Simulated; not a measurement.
# NaI(001) slab, 2 layers: phonon inputs changed

Which inputs matter for the phonons of NaI(001) slab, 2 layers, and which break the run?

Program: an electronic-structure code. Level of theory: DFT PBE, scalar-relativistic, plane waves, PAW. Results are calculated unless marked as measured.

### 1. Set-up

The cell holds 4 atoms: 2 I and 2 Na. Cell: a = 4.505 Å, b = 4.505 Å, c = 30.270 Å, α = 90.0°, β = 90.0°, γ = 90.0°. Vacuum lies along c.

### 2. Modes at Γ

The cell comes from relaxations at this level that are not shown. The zone centre comes first: it holds the modes that light can see, as far as symmetry allows. The response to a homogeneous field gives the Born charges and the dielectric tensor.

The input, input.yaml:

```yaml
crystal:
  lattice:
    - [3.1852101154, 3.1852101154, 0.0]
    - [-3.1852101154, 3.1852101154, 0.0]
    - [0.0, 0.0, 30.2699722]
  atoms:
    - { symbol: I, position: [0.5, 0.5, 0.2096104864] }
    - { symbol: I, position: [0.0, 0.0, 0.3267296164] }
    - { symbol: Na, position: [0.0, 0.0, 0.2212997027] }
    - { symbol: Na, position: [0.5, 0.5, 0.3150404001] }
  periodic: [true, true, false]
kpoints:
  mp_grid: { grid: [4, 4, 1] }
hamiltonian:
  xc: pbe
scf:
  occupations: { method: fixed }
output:
  eigenvalues: true
phonons:
  method: dfpt
  dielectric: true
```

Run with:

```sh
$ dft run input.yaml --threads 8 --pin off --max-ram 14336MiB --backend cpu --events-out ev --progress --plain --runs-dir out
```

Numbers of over 12 decimals in the logs are rounded to 6 here.

Log:

```text
Warning: phonons.dielectric: true without phonons.rigid_motions: the static dielectric tensor ε⁰ will be withheld (ε∞, Z* and the rows of modes are given); for a crystal or a slab, whose only rigid motions are the translations, set phonons.rigid_motions: translations
Warning: crystal.symmetry: narrowed to the stabiliser of the run's FFT grids — unitary ops 16 → 8. A phonons.method: dfpt run fills in the rows of the dynamical matrix that it does not solve by its symmetry operations, which is exact only for operations that map its FFT grids onto themselves: filled in by any other, the frequencies could depend on the order in which like atoms are typed, or, by more than the grids' own error, on where the crystal sits among the grids' points. Excluded: 8 operations. The run can therefore solve more perturbations, solve them on more k-points, or both, and cost more. [rest of the remark cut]
Engine: dft, aarch64-unknown-linux-gnu
Pseudopotentials: kind: paw
Pseudopotential: I, paw, valence charge 17, recommended cutoff 420 eV (normal), I.paw
Pseudopotential: Na, paw, valence charge 9, recommended cutoff 420 eV (normal), Na.paw
Functional definition: PBE
  parameter kappa = 0.804
  parameter beta = 0.066725
  exchange = pbe_x(kappa = kappa, mu = beta*pi^2/3)
  correlation = pbe_c(beta = beta)
Crystal: 4 atoms, lattice volume = 614.212 Å³
Basis set: ecut = 420 eV, 12029 PW (Γ), exchange–correlation on 64×64×432 points (8 copies of the dense FFT grid, shifted against one another)
Bands: 32, of which v1, the nominal top of the filled ones, is band 26 counted from 1 (25 counted from 0)
Symmetry: 16 space group operations
k-points: 7 of 16 (irreducible under 2 space group operations, time reversal used)
Non-local potential: I, projectors of the file, l = 0: 2, l = 1: 2, l = 2: 2, l = 3: 2
Non-local potential: Na, projectors of the file, l = 0: 3, l = 1: 2, l = 2: 1
PAW form: soft (Blöchl's): semilocal exchange-correlation on the pseudo side does not see the compensation charge
PAW one-centre angular grid: I, 590 points (default); XC on 64 Gauss nodes
PAW one-centre angular grid: Na, 110 points (default); XC on 64 Gauss nodes
Initial density: superposition of atomic densities (neutral atoms: chi_scale 0, normalization atom), corrected by the library's trained network
Initial wavefunctions: pseudopotential atomic-orbital guess
Functional: x = pbe(κ = 0.804, μ = 0.219515), c = pbe(β = 0.066725)
SCF iter   1: F=—  HF=-18003.569202 eV  |F-HF|=—  |Δ(HF+E_count)|=         —  Δρ=2.72e-4  dr2=8.01e-4  ethr=1.77e-3  ⟨swp⟩=8.0  Hψ=944  notcnv=0  defer=28
preconditioner: auto → Resta (q_TF=auto, 1.808 Å⁻¹)  ε∞=1.4  [insulator: Δε(μ)=3.928 eV  Ē_g=9.555 eV  n_scr=60 (ndim 8)  ℏωp=6.0 eV  f_vac=0.755  ε∞_Penn≈1.4  vacuum switching on, ρ_ref=6.6e-3 e/Å³]
SCF iter   2: F=—  HF=-18003.569537 eV  |F-HF|=—  |Δ(HF+E_count)|=   3.36e-4  Δρ=1.77e-4  dr2=4.73e-4  ethr=1.54e-6  ⟨swp⟩=5.0  Hψ=611  notcnv=0  defer=28
SCF iter   3: F=—  HF=-18003.570734 eV  |F-HF|=—  |Δ(HF+E_count)|=   1.20e-3  Δρ=2.22e-4  dr2=1.22e-3  ethr=9.10e-7  ⟨swp⟩=4.4  Hψ=461  notcnv=0  defer=28  recentre
SCF iter   4: F=—  HF=-18003.570403 eV  |F-HF|=—  |Δ(HF+E_count)|=   3.31e-4  Δρ=7.30e-5  dr2=1.21e-4  ethr=9.10e-7  ⟨swp⟩=3.4  Hψ=381  notcnv=0  defer=28
SCF iter   5: F=—  HF=-18003.570376 eV  |F-HF|=—  |Δ(HF+E_count)|=   2.65e-5  Δρ=2.45e-5  dr2=1.25e-5  ethr=2.33e-7  ⟨swp⟩=2.0  Hψ=257  notcnv=0  defer=28
SCF iter   6: F=—  HF=-18003.570374 eV  |F-HF|=—  |Δ(HF+E_count)|=   1.97e-6  Δρ=4.20e-6  dr2=3.14e-7  ethr=2.40e-8  ⟨swp⟩=3.0  Hψ=317  notcnv=0  defer=28
SCF iter   7: F=—  HF=-18003.570463 eV  |F-HF|=—  |Δ(HF+E_count)|=   8.85e-5  Δρ=5.29e-7  dr2=3.31e-9  ethr=6.04e-10  ⟨swp⟩=3.9  Hψ=481  notcnv=0  defer=28
SCF iter   8: F=—  HF=-18003.570463 eV  |F-HF|=—  |Δ(HF+E_count)|=   2.35e-8  Δρ=1.49e-7  dr2=5.63e-10  ethr=6.36e-12  ⟨swp⟩=3.9  Hψ=437  notcnv=0  defer=28
iter 9 met the thresholds in force, and the SCF goes on: an eigenvalue changes by 1.28 meV, over its tolerance of 1.00 meV (output.eigenvalues, Limitations)
SCF iter   9: F=-18003.570463 eV  HF=-18003.570463 eV  |F-HF|=4.73e-10  |Δ(HF+E_count)|=   3.14e-9  Δρ=1.71e-8  dr2=1.68e-12  ethr=1.00e-12  ⟨swp⟩=29.4  Hψ=2189  notcnv=0
SCF iter  10: F=-18003.570463 eV  HF=-18003.570463 eV  |F-HF|=3.64e-12  |Δ(HF+E_count)|=  5.17e-10  Δρ=4.68e-9  dr2=8.83e-14  ethr=1.00e-12  ⟨swp⟩=5.9  Hψ=984  notcnv=0
SCF 1 converged in 10 iterations: F = -18003.570463 eV  dr2 = 8.83e-14
  greatest PAW one-centre occupation: 0.999 electrons in one spin orbital (limit 2), on the Na atom at site 3 (counted from 0), in its partial waves of l = 0
NSCF: frozen V_eff on 6 k-points
NSCF: frozen V_eff on 6 k-points
DFPT response loops at q = (0, 0, 0) (fractional): preconditioner auto → none (the input reference at scf.mixing.eps_inf says where Resta's filter doesn't serve); β = 0.50; Anderson in place of MSR1
DFPT response loops at Γ: preconditioner auto → none (the input reference at scf.mixing.eps_inf says where Resta's filter doesn't serve); β = 0.50; Broyden in place of MSR1
── the response to a field inside a basis, on 6×6×1 k-points: an SCF that follows is theirs, and a resumed run solves both again ──
Bands: 27, of which v1, the nominal top of the filled ones, is band 26 counted from 1 (25 counted from 0)
k-points: 6 of 36 (irreducible under 8 space group operations)
Initial density: handed on by an earlier stage of this run
Initial wavefunctions: pseudopotential atomic-orbital guess (no wavefunctions were taken with the density)
Eigensolver: Dense (6 Hₖ)
SCF iter   1: F=—  HF=-18003.564025 eV  |F-HF|=—  |Δ(HF+E_count)|=         —  Δρ=5.65e-5  dr2=2.49e-5  ethr=1.00e-1
preconditioner: auto → Resta (q_TF=auto, 1.808 Å⁻¹)  ε∞=1.5  [insulator: Δε(μ)=4.313 eV  Ē_g=8.402 eV  n_scr=60 (ndim 8)  ℏωp=6.0 eV  f_vac=0.755  ε∞_Penn≈1.5  vacuum switching on, ρ_ref=5.1e-3 e/Å³]
SCF iter   2: F=—  HF=-18003.564026 eV  |F-HF|=—  |Δ(HF+E_count)|=   6.48e-7  Δρ=2.67e-5  dr2=3.24e-6  ethr=4.78e-8
SCF iter   3: F=—  HF=-18003.564028 eV  |F-HF|=—  |Δ(HF+E_count)|=   2.27e-6  Δρ=6.94e-6  dr2=2.31e-7  ethr=6.22e-9
SCF iter   4: F=-18003.564029 eV  HF=-18003.564029 eV  |F-HF|=7.50e-9  |Δ(HF+E_count)|=   2.72e-7  Δρ=1.30e-6  dr2=1.63e-8  ethr=4.44e-10
SCF 1 converged in 4 iterations: F = -18003.564029 eV  dr2 = 1.63e-8
  greatest PAW one-centre occupation: 0.999 electrons in one spin orbital (limit 2), on the Na atom at site 2 (counted from 0), in its partial waves of l = 0
DFPT response loops at Γ: mixed as the last ones told, above
SCF converged after 10 iterations
an eigenvalue changed by more than its tolerance at an iteration that met the thresholds in force, so the SCF went on 1 time: the last check found none over its tolerance
Free energy (F): -18003.570463 eV
Harris-Foulkes:  -18003.570463 eV  (|F-HF|=3.64e-12)
Internal energy: -18003.570463 eV  (E = F + TS)
E sigma→0 (E₀):  -18003.570463 eV
Fermi energy:    -6.185375 eV
--- Per-component energies (eV) ---
  E_band       = -1700.558707
  E_kinetic    = 619.013958
  E_local      = -74138.761374  (includes V_loc(G=0)·N_el)
  E_nonlocal   = 49.898687
  E_hartree    = 36521.452153
  E_xc         = -334.175586
  E_vxc        = -357.465401  (∫ρ·V_xc dr)
  E_paw        = -10160.693221  (= ΣΔE_a)
  E_vpaw       = -916.148775  (= ΣTr[D̂ρ^β])
  E_aug_tail   = -0.000083  (compensation charges beyond the density's cutoff)
  E_ewald      = 29439.695002
  E_smearing   = -0.000000  (= −TS)
  E_closure    = 0.000000  (closes the sum)
  Σ components = -18003.570463   (vs F -18003.570463, Δ=0.00e0)
--- Band table (eV; the first three rows and the last of 7) ---
  k-point 0: bands = [... 22 lower, -6.4811, -6.4811, -6.2095, -6.2095, -2.2662, -1.4715 (-1.4714°), -0.3759 (-0.3823°), -0.1070 (-0.1368°), ... 2 higher]
  k-point 1: bands = [... 22 lower, -6.8299, -6.3940, -6.3839, -6.1854, -1.3187 (-1.3187°), -0.9506 (-0.9507°), 0.0299 (0.0268°), 0.1992 (0.1897°), ... 2 higher]
  k-point 2: bands = [... 22 lower, -6.6178, -6.6178, -6.2214, -6.2214, -0.6312, -0.6312, 0.3887, 0.3887, ... 2 higher]
  k-point 6: bands = [... 22 lower, -7.1992, -7.1992, -6.5718, -6.5718, -1.2878, -1.2878, 0.0360, 0.0360, ... 2 higher]
  ° read free of the cell's end (the report's vacuum.weakly_bound_levels)
--- Phonons (Γ-DFPT): 8 representative perturbations + reference (Σ response iterations 67) ---
  ASR residual: 5.965e-4 → 0.000e0 eV/Å²; symmetrization residual: 1.157e-5 eV/Å²
  The last average, over the group as it would stand without the narrowing to the FFT grids, took up to 6.049e-5 eV/Å² of the zone centre's force constants
  ASR residual per site (eV/Å²): 2.28e-4 6.40e-5 1.76e-4 5.97e-4
  Γ frequencies (cm⁻¹): 0.00 0.00 0.00 33.12 33.12 55.99 108.86 118.81 118.81 122.40 122.40 143.54
  ε∞ (high-frequency dielectric tensor):
        1.524038     0.000000     0.000000
        0.000000     1.524038     0.000000
        0.000000     0.000000     1.163938
  α∞ (the layer's polarisability for a field applied outside it; Å, Gaussian; ε∞ is over the cell's 30.270 Å):
        1.262306     0.000000     0.000000
        0.000000     1.262306     0.000000
        0.000000     0.000000     0.394894
  ε⁰ (static dielectric tensor): not given — the deck does not say what the cell's rigid motions are, and on a molecule in a box or a wire the rigid rotations would enter the sum over the modes at Γ. For a crystal or a slab, whose only rigid motions are the translations, set phonons.rigid_motions: translations.
  Born effective charges Z* (e; rows j = field, columns β = displacement):
    site 0:
        -1.24906    0.00000   -0.00000
        -0.00000   -1.24906   -0.00000
         0.00000   -0.00000   -0.31661
    site 1:
        -1.24906   -0.00000    0.00000
         0.00000   -1.24906   -0.00000
        -0.00000   -0.00000   -0.31661
    site 2:
         1.24906   -0.00000   -0.00000
        -0.00000    1.24906    0.00000
         0.00000    0.00000    0.31661
    site 3:
         1.24906    0.00000    0.00000
        -0.00000    1.24906    0.00000
        -0.00000    0.00000    0.31661
  Z* charge neutrality: 8.303e-3 e pre-enforcement
  solved inside a basis spanned on kpoints, on 6×6×1 k-points, its susceptibility summed on 8×8×1: ε∞ is read to err by 3.0e-3, Z* by 2.2e-2 e (field_mesh: kpoints solves on kpoints); Z* is corrected for what the basis lacks
  optical modes at Γ without the LO–TO term, one row a degenerate level:
      ω (cm⁻¹)  modes    IR ((D/Å)²/amu)
         33.12      2             0.0000
         55.99      1             0.0000
        108.86      1             0.0000
        118.81      2             7.3971
        122.40      2             0.0000
        143.54      1             0.2376
```

Wall time 64 s (8 threads of Arm Neoverse V1, shared host); peak memory 3.8 GiB.

A gap read on the k-mesh alone can miss the band edges.

Numbers from this step:

- gap on the k-mesh: 3.919 eV
- sum-rule residual before enforcement: 5.97e-4 eV/Å²
- miss of the charge sum rule: 0.008303 e
- estimated error of the dielectric tensor: 0.003012
- estimated error of the Born charges: 0.02158 e
- point group: 4/mmm
- area per atom: 5.073 Å²
- highest optical mode at the zone centre (no LO-TO term): 143.5 cm⁻¹
- lowest optical zone-centre mode: 33.12 cm⁻¹
- largest Born charge (third of the trace): -0.9383 e

Without the LO-TO term. Patterns of degenerate modes are one choice out of their space. Modes at Γ, with each element's share of the kinetic energy:

```tsv
mode	frequency (cm⁻¹)	symmetry	I %	Na %
1	0.0	acoustic	85	15
2	0.0	acoustic	85	15
3	0.0	acoustic	85	15
4	33.1	Eg	87	13
5	33.1	Eg	87	13
6	56.0	A1g	97	3
7	108.9	A1g	3	97
8	118.8	Eu	15	85
9	118.8	Eu	15	85
10	122.4	Eg	13	87
11	122.4	Eg	13	87
12	143.5	A2u	15	85
```

Displacements in mode 4 (33.1 cm⁻¹), the largest set to 1:
```
I1   0.45  1.00  0.00
I2  -0.45 -1.00  0.00
Na3  0.41  0.91  0.00
Na4 -0.41 -0.91  0.00
```

Displacements in mode 10 (122.4 cm⁻¹), the largest set to 1:
```
I1  -0.17  0.00  0.00
I2   0.17  0.00  0.00
Na3  1.00  0.00  0.00
Na4 -1.00  0.00  0.00
```

Before it was imposed, the acoustic sum rule was missed by 6.0e-4 eV/Å² and the charge sum rule by 0.0083 e. Small misses are needed for a sound result but don't prove that mesh and cutoff are converged. The lowest optical mode is real, 33.1 cm⁻¹.

### 3. Response at finite wavevector

Stability and thermal properties need the whole zone. Linear response on a 2×2×1 q mesh gives force constants as far as a supercell of that size would, and the tensors from the zone-centre run are typed in so that the long-range dipole term is interpolated apart.

input.yaml, the sections that differ from step 2:

```yaml
phonons:
  method: dfpt
  qmesh: [2, 2, 1]
  temperatures: { t_max: 1000, t_step: 50 }
  qpath:
    path: [[0.0, 0.0, 0.0], [0.0, 0.5, 0.0], [0.5, 0.5, 0.0], [0.0, 0.0, 0.0]]
    npoints: 10
  isolated: true
  non_analytic_term:
    high_frequency_dielectric_tensor: [[1.524, 0.0, 0.0], [0.0, 1.524, 0.0], [0.0, 0.0, 1.1639]]
    born_effective_charges:
      - { species: I, tensor: [[-1.2491, 0.0, 0.0], [0.0, -1.2491, 0.0], [0.0, 0.0, -0.3166]] }
      - { species: I, tensor: [[-1.2491, 0.0, 0.0], [0.0, -1.2491, 0.0], [0.0, 0.0, -0.3166]] }
      - { species: Na, tensor: [[1.2491, 0.0, 0.0], [0.0, 1.2491, 0.0], [0.0, 0.0, 0.3166]] }
      - { species: Na, tensor: [[1.2491, 0.0, 0.0], [0.0, 1.2491, 0.0], [0.0, 0.0, 0.3166]] }
    source: "zone-centre run at this cell"
# crystal, kpoints, hamiltonian, scf, output: as in step 2
```

Log:

```text
Warning: phonons: the dynamical matrix that this run interpolates holds no multipole term above the dipole-dipole one, and a site of this crystal is no centre of inversion, so its interpolated transverse optical and acoustic branches and sound speeds can stay off near Gamma, and the density of states and the thermodynamics with them. What a run solves at a wave vector of phonons.qpoints, Gamma apart, where the deck admits one, is free of this, and under fd what a larger phonons.supercell samples
[...]
Crystal: 4 atoms, lattice volume = 614.212 Å³
Basis set: ecut = 420 eV, 12029 PW (Γ), exchange–correlation on 64×64×432 points (8 copies of the dense FFT grid, shifted against one another)
Bands: 32, of which v1, the nominal top of the filled ones, is band 26 counted from 1 (25 counted from 0)
Symmetry: 16 space group operations
k-points: 6 of 16 (irreducible under 8 space group operations)
[...]
SCF iter   1: F=—  HF=-18003.568893 eV  |F-HF|=—  |Δ(HF+E_count)|=         —  Δρ=2.74e-4  dr2=8.22e-4  ethr=1.77e-3  ⟨swp⟩=7.8  Hψ=803  notcnv=0  defer=24
[...]
SCF iter  10: F=-18003.570463 eV  HF=-18003.570463 eV  |F-HF|=5.09e-11  |Δ(HF+E_count)|=  5.46e-10  Δρ=7.23e-9  dr2=2.58e-13  ethr=1.00e-12  ⟨swp⟩=28.0  Hψ=1749  notcnv=0
SCF 1 converged in 10 iterations: F = -18003.570463 eV  dr2 = 2.58e-13
[...]
NSCF: frozen V_eff on 6 k-points
[...]
SCF converged after 10 iterations
Free energy (F): -18003.570463 eV
[...]
Internal energy: -18003.570463 eV  (E = F + TS)
E sigma→0 (E₀):  -18003.570463 eV
Fermi energy:    -6.185375 eV
[...]
--- Band table (eV; the first three rows and the last of 6) ---
  k-point 0: bands = [... 22 lower, -6.4811, -6.4811, -6.2095, -6.2095, -2.2662, -1.4715 (-1.4714°), -0.3759 (-0.3823°), -0.1070 (-0.1368°), ... 2 higher]
  k-point 1: bands = [... 22 lower, -6.8299, -6.3940, -6.3839, -6.1854, -1.3187 (-1.3187°), -0.9506 (-0.9507°), 0.0299 (0.0268°), 0.1992 (0.1897°), ... 2 higher]
  k-point 2: bands = [... 22 lower, -6.6178, -6.6178, -6.2214, -6.2214, -0.6312, -0.6312, 0.3887, 0.3887, ... 2 higher]
  k-point 5: bands = [... 22 lower, -7.1992, -7.1992, -6.5718, -6.5718, -1.2878, -1.2878, 0.0360, 0.0360, ... 2 higher]
  ° read free of the cell's end (the report's vacuum.weakly_bound_levels)
[...]
ASR residual: 6.114e-4 → 0.000e0 eV/Å²; symmetrization residual: 1.158e-5 eV/Å²
[...]
ASR residual per site (eV/Å²): 2.23e-4 5.92e-5 1.90e-4 6.11e-4
[...]
--- Phonons (arbitrary-q DFPT): 3 irreducible q on the 2×2×1 mesh ---
  q = [0.0000, 0.0000, 0.0000] (star 1, of the zone-centre solve; hermiticity 1.51e-5, symmetrization 6.54e-12, taken by the last average 3.95e-5): -0.00 -0.00 0.00 33.12 33.12 55.99 108.86 118.81 118.81 122.40 122.40 143.54
  q = [0.0000, -0.5000, 0.0000] (star 2, 8 solved perturbations in 76 linear systems a pass and spin channel, the states on 9 of 16 k-point pairs; hermiticity 7.10e-6, symmetrization 1.81e-10, taken by the last average 3.18e-5): 35.38 35.38 45.80 45.80 75.68 75.68 102.18 102.18 115.16 115.16 166.59 166.59
[...]
sum rule: each row above includes the acoustic sum rule's correction from the zone centre's row sums; it moved no ω² by more than (2.69 cm⁻¹)²
  mesh force constants: q→R imaginary residual 5.47e-18; ASR residual 6.114e-4 → 0.000e0 eV/Å²; symmetrization residual 4.441e-16 eV/Å²
  interpolated dispersion: 31 rows × 12 modes
  density of states and harmonic sums: on the 14×14×1 q-mesh, interpolated from the force constants of a 2×2×1 supercell (with the dipole–dipole term of supplied tensors)
  largest difference from the sums on the solved wave vectors: F 2.09e-1 eV, S 2.71e-4 and C_V 6.15e-5 eV/K
  zero-point energy: 0.063646 eV/cell   skipped modes (ω ≤ 0): 4, of them read as no rigid motion or as one in doubt: 1 (2.041e-2 modes/cell left out, lowest -0.80 cm⁻¹)   left out of the sums: 2.98e-3 of the cell's modes: C_V's classical limit lies that fraction below 3 k_B per atom; for a crystal, a wire or a layer, F and S can be off by more, and a phonons.interpolated_qmesh denser along its periods is the remedy for the sampling
```

It took 1.8 min on 8 threads; peak memory 4.1 GiB.

Numbers from this step:

* sum-rule residual before enforcement: 6.11e-4 eV/Å²
* lowest frequency on the path: -1.732 cm⁻¹
* highest frequency on the path or at a solved wavevector: 166.6 cm⁻¹
* mean frequency: 85.2 cm⁻¹
* lowest mode on the q mesh (acoustic modes at Γ apart): 31.32 cm⁻¹
* zero-point energy per atom: 15.91 meV
* heat capacity at 300 K: 24.43 J/(mol atoms K)
* vibrational entropy at 300 K: 51.35 J/(mol atoms K)
* edges of the widest gap between branches, on path and mesh: 75.8, 96.8 cm⁻¹

Frequencies (cm⁻¹) solved at each irreducible wavevector; negative means imaginary. Frequencies by wavevector, by row:

```tsv
q in reciprocal lattice units	star	mode 1	mode 2	mode 3	mode 4	mode 10	mode 11	mode 12
0 0 0	1	0	0	0	33.1	122.4	122.4	143.5
0 -0.5 0	2	35.4	35.4	45.8	45.8	115.2	166.6	166.6
-0.5 -0.5 0	1	31.3	31.3	44.9	44.9	123.6	129.5	129.5
```

Symmetry leaves 3 wavevectors to solve. The lowest mode among them, the acoustic zeros apart, lies at q = (-0.5, -0.5, 0) and is real, 31.3 cm⁻¹.

(Part 1 of 2 ends here.)

[Logs are printed without paths, hosts, clocks, repeated set-up lines and the standing remarks that a program may print on its own settings, such as how far it seeks lower states.]

[Hosts, paths, dates, database ids (printed as entryN), source tags and the programs' standing remarks are cut or masked in the printed files.]
